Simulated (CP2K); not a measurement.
Consider chlorotrifluoromethane at its PBE geometry (Å).

```xyz
5

F    -0.5719   -0.6348   -1.0845
C    -0.0695   -0.0054    0.0031
F    -0.5765    1.2405    0.0225
F    -0.4791   -0.6345    1.1289
Cl    1.6971    0.0343   -0.0700
```

Method: CP2K XAS_TDP, all-electron GAPW, PBEh(45%), aug-pc-1, TDA, GW2X-corrected core level, no relativity.

Q: Where do the C K-edge lines lie, and how strong are they?

Leading lines: C2 295.70 eV. The leading line of an atom is its first one with 35 % of the strongest within 2.5 eV of its lowest line over the strength cut. Core ionisation energies at this level: C2 301.38 eV.

The first six lines of each atom computed with a strength over 0.0015:

```csv
atom,energy (eV),states,"strength, one atom",above the computed threshold
C2 (bonded to Cl and 3 F),295.70,1,0.0721,
,297.65,1,0.0928,
,297.79,1,0.0942,
,299.44,1,0.0131,
,300.72,1,0.0044,
,301.12,1,0.0105,
```

Lines are vertical, at one geometry, with no vibrational structure. GW2X ionisation energies and lines can be off by 1 to 2 eV either way, and a good line position may hide errors that cancel. These values hold no scalar relativity, about 0.1 eV for C 1s. Rydberg lines, and the discretised continuum above threshold, depend on the basis and the box.

Measured cost: 13 s on 2 threads of Arm Neoverse V1, shared host (CP2K, core-level spectrum, PBEh(45%), all-electron, CClF3, 5 atoms, basis aug-pc-1).

[Banner, clock and machine lines of the logs are left out without a mark of their own.]

[Logs are printed without paths, hosts, clocks, repeated set-up lines and the standing remarks that a program may print on its own settings, such as how far it seeks lower states.]

[Hosts, paths, dates, database ids (printed as entryN), source tags and the programs' standing remarks are cut or masked in the printed files.]
